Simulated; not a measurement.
# SiC/Mg: a contact from a semiconductor to a metal, part 3 of 3

Is SiC/Mg a contact for electrons or for holes? The semiconductor is SiC zinc blende(111), undoped, with its far face capped by hydrogen, and the metal is Mg hcp(0001), in direct contact. After relaxation the nearest pair at the metal is Mg–Si at 3.00 Å, at a slant. The common net has a side of 3.097 Å, which strains the semiconductor by +0.0 % and the metal by -2.9 %, against typed lattice constants near PBE's. The first steps treat the bulk crystals alone.

PBE DFT, plane waves, PAW files (the session's first sound run).

So far, potential step in the lower lead (meV): step 5 (the contact's transmission, atomic planes in the barrier 6 …, PBE) 3.5; step 9 (r2SCAN, cutoff 500 eV) 0.5.

**10. The same cell, other settings**

This step: PBE DFT, plane waves, PAW files; ballistic transmission by layer matching between semi-infinite leads; changed: output.transmission.e_range = [-0.5, 0.5], output.transmission.de = 0.02.

This run repeats an earlier one, its twin (the mis run, 6 atomic planes between the electrodes), with two settings changed (output.transmission.e_range, output.transmission.de; files written aside). It is meant to test what the energy window and step decide. Where the input is shown as a difference, that is against the step before, not the twin.

Input file input.yaml:

```yaml
crystal:
  lattice:
    - [3.097, 0.0, 0.0]
    - [-1.5485, 2.6820806755, 0.0]
    - [0.0, 0.0, 91.1638513143]
  atoms:
    - { symbol: C, position: [0.66666667, 0.33333333, 0.165635828] }
    - { symbol: Si, position: [0.0, 0.0, 0.1725695998] }
    - { symbol: C, position: [0.0, 0.0, 0.1933734937] }
    - { symbol: Si, position: [0.33333333, 0.66666667, 0.2003072655] }
    - { symbol: C, position: [0.33333333, 0.66666667, 0.2211111594] }
    - { symbol: Si, position: [0.66666667, 0.33333333, 0.2280449312] }
    - { symbol: C, position: [0.66666667, 0.33333333, 0.2488488251] }
    - { symbol: Si, position: [0.0, 0.0, 0.2557825968] }
[... 27 atom lines left out ...]
    - { symbol: Mg, position: [0.0, 0.0, 0.7891119862] }
    - { symbol: Mg, position: [0.33333333, 0.66666667, 0.8177711722] }
    - { symbol: Mg, position: [0.0, 0.0, 0.8464303581] }
    - { symbol: H, position: [0.66666667, 0.33333333, 0.1535696419] }
kpoints:
  mp_grid: { grid: [12, 12, 1] }
scf:
  occupations: { method: fermi_dirac, width: 0.1 }
  max_iter: 150
hamiltonian:
  xc: pbe
efield:
  axis: 3
  dipole_correction: true
output:
  transmission:
    kmesh: [18, 18]
    e_range: [-0.5, 0.5]
    de: 0.02
    leads: [[8, 10], [32, 34]]
  dos: { projected: true, e_range: [-6, 5], de: 0.05 }
  write_potential: true
  write_density: true
  volumetric_format: npy
```

Command:

```console
> dft run input.yaml --threads 4 --pin off --max-ram 12288MiB --backend cpu --events-out ev --progress --plain --runs-dir out
```

Elapsed: 46 min, on 4 threads of Arm Neoverse V1, shared host; peak memory 12 GiB.

This step gave:

```
free energy                             : -34633.6980 eV
Fermi energy                            : 4.851 eV
channels of the upper lead              : 0.8735
potential step in the lower lead        : 0.4 meV
potential step in the upper lead        : 10 meV
ballistic conductance of the upper lead : 7.99e14 S/m²
work function, upper face               : 3.721 eV
work function, lower face               : 3.162 eV
dipole moment                           : -0.02568 e·Å
dipole field                            : -0.006135 V/Å
```

One spin. Table of transmission, zone mean by energy, zero at the Fermi level of the second SCF:

| energy (eV) | transmission, zone mean |
| --- | --- |
| -0.500 | 0 |
| -0.480 | 0 |
| -0.440 | 0 |
| -0.420 | 0 |
| -0.400 | 0 |
| -0.360 | 0 |
| -0.340 | 0 |
| -0.320 | 0 |
| -0.280 | 0 |
| -0.260 | 0 |
| -0.220 | 0 |
| -0.200 | 0 |
| -0.180 | 0 |
| -0.140 | 0 |
| -0.120 | 0 |
| -0.100 | 0 |
| -0.060 | 0 |
| -0.040 | 0 |
| -0.020 | 0 |
| 0.000 | 0 |
| 0.020 | 0 |
| 0.040 | 0 |
| 0.060 | 0 |
| 0.100 | 0 |
| 0.120 | 0 |
| 0.140 | 0 |
| 0.180 | 0 |
| 0.200 | 0 |
| 0.220 | 0 |
| 0.260 | 0 |
| 0.280 | 0 |
| 0.320 | 0.00203 |
| 0.340 | 0.00282 |
| 0.360 | 0.00337 |
| 0.400 | 0.00415 |
| 0.420 | 0.00445 |
| 0.440 | 0.00882 |
| 0.480 | 0.0123 |
| 0.500 | 0.0133 |

One spin. The open channels, zone mean by energy, zero at the Fermi level of the second SCF:

| energy (eV) | lower lead | upper lead |
| --- | --- | --- |
| -0.500 | 0 | 0.769 |
| -0.460 | 0 | 0.769 |
| -0.400 | 0 | 0.818 |
| -0.360 | 0 | 0.818 |
| -0.300 | 0 | 0.781 |
| -0.260 | 0 | 0.855 |
| -0.220 | 0 | 0.892 |
| -0.160 | 0 | 0.929 |
| -0.120 | 0 | 0.892 |
| -0.080 | 0 | 0.873 |
| -0.020 | 0 | 0.836 |
| 0.000 | 0 | 0.873 |
| 0.020 | 0 | 0.855 |
| 0.080 | 0 | 0.892 |
| 0.120 | 0 | 0.966 |
| 0.160 | 0 | 0.929 |
| 0.220 | 0 | 0.929 |
| 0.260 | 0 | 1.00 |
| 0.300 | 0 | 0.991 |
| 0.360 | 0.00926 | 0.954 |
| 0.400 | 0.00926 | 0.954 |
| 0.460 | 0.0278 | 0.972 |
| 0.500 | 0.0278 | 0.935 |

Projected DOS an atom over height of the atomic layer and energy from the Fermi level. Layers: H C Si C Si C Si C Si C Si C Si C Si C Si C Si C Si C Si C Si C Si Mg Mg Mg Mg Mg Mg Mg Mg Mg Mg Mg Mg; projections on atoms miss part of the total, and the computed bands can run out at the top of the range; a column is the mean of 3 neighbouring layers, the last of those left over.

Values in states/eV, 22 rows by 13 columns, each cell a mean:
```
0.259 0.259 0.344 0.287 0.348 0.283 0.341 0.292 0.315 0.032 0.029 0.028 0.032
0.277 0.301 0.353 0.312 0.370 0.314 0.346 0.281 0.299 0.039 0.042 0.042 0.048
0.217 0.278 0.354 0.292 0.341 0.299 0.359 0.275 0.298 0.053 0.053 0.055 0.057
0.172 0.169 0.205 0.175 0.205 0.171 0.210 0.185 0.273 0.064 0.061 0.055 0.058
0.145 0.136 0.152 0.128 0.147 0.131 0.151 0.133 0.216 0.075 0.080 0.090 0.066
0.052 0.106 0.116 0.105 0.126 0.108 0.121 0.106 0.176 0.087 0.086 0.077 0.087
0.027 0.079 0.083 0.076 0.085 0.074 0.085 0.077 0.159 0.086 0.077 0.078 0.099
0.012 0.044 0.059 0.046 0.056 0.049 0.059 0.055 0.161 0.129 0.094 0.098 0.119
0.003 0.013 0.026 0.025 0.027 0.024 0.027 0.025 0.109 0.167 0.147 0.144 0.144
0.000 0.000 0.001 0.001 0.002 0.002 0.003 0.012 0.097 0.154 0.145 0.142 0.120
0.000 0.000 0.000 0.000 0.000 0.000 0.001 0.012 0.100 0.124 0.118 0.119 0.118
0.002 0.002 0.001 0.002 0.001 0.003 0.003 0.020 0.125 0.112 0.130 0.134 0.168
0.128 0.140 0.097 0.179 0.105 0.164 0.082 0.135 0.188 0.164 0.201 0.201 0.230
0.198 0.348 0.256 0.386 0.242 0.393 0.241 0.344 0.310 0.224 0.261 0.258 0.279
0.287 0.569 0.381 0.543 0.376 0.539 0.376 0.519 0.388 0.255 0.253 0.261 0.268
0.337 0.631 0.417 0.602 0.429 0.603 0.439 0.593 0.394 0.276 0.281 0.274 0.305
0.333 0.631 0.460 0.611 0.470 0.608 0.456 0.629 0.420 0.254 0.282 0.282 0.262
0.345 0.640 0.509 0.612 0.479 0.616 0.476 0.614 0.457 0.232 0.243 0.244 0.264
0.300 0.580 0.442 0.542 0.452 0.540 0.452 0.560 0.447 0.249 0.283 0.287 0.252
0.337 0.471 0.365 0.464 0.385 0.466 0.403 0.469 0.422 0.205 0.216 0.211 0.219
0.336 0.338 0.326 0.366 0.301 0.369 0.299 0.369 0.379 0.184 0.193 0.196 0.174
0.409 0.336 0.328 0.383 0.334 0.378 0.333 0.419 0.368 0.150 0.158 0.153 0.157
```
Columns: height of the atomic layer (Å) from 14.9 to 74.5 (not evenly spaced); rows upwards: energy from the Fermi level (eV) from -6 to 5.

**11. Results**

| Property | Result |
| --- | --- |
| valence edge of the semiconductor lead against the Fermi level, 6 planes | -1.10 eV |
| conduction edge of the semiconductor lead against the Fermi level, 6 planes | +0.35 eV |
| valence edge of the semiconductor lead against the Fermi level, 10 planes | -1.10 eV |
| conduction edge of the semiconductor lead against the Fermi level, 10 planes | +0.30 eV |
| valence edge of the semiconductor lead against the Fermi level, 14 planes | -1.10 eV |
| conduction edge of the semiconductor lead against the Fermi level, 14 planes | +0.30 eV |
| valence edge of the semiconductor lead against the Fermi level, r2SCAN | -1.25 eV |
| conduction edge of the semiconductor lead against the Fermi level, r2SCAN | +0.50 eV |

The metal's Fermi level lies in the gap of the semiconductor, 0.35 eV under the first conduction channel and 1.10 eV over the last valence one, as read in the lead, away from the contact; bands can bend on the way there. The edges are read from the typed mesh and energy grid, to 0.05 eV at best. Adding 8 atomic planes to the layer under the metal moves the conduction edge by -0.05 eV, about one grid step or less. r2SCAN moves the edges to -1.25 and +0.50 eV, 1.75 eV apart on the grid against 1.45 eV. The semiconductor is undoped and only a few nanometres thick, with its far face capped by hydrogen. A semilocal functional narrows gaps, and the two barriers add up to the gap, so their sum is too small. No spin-orbit coupling, phonons, disorder or image charges enter; the interfaces are ordered, one cell wide and lattice-matched by strain. Semilocal gaps are too small, which can bring a band edge of the barrier nearer to the Fermi level than it is.

[Logs are printed without paths, hosts, clocks, repeated set-up lines and the standing remarks that a program may print on its own settings, such as how far it seeks lower states.]

[Hosts, paths, dates, database ids (printed as entryN), source tags and the programs' standing remarks are cut or masked in the printed files.]
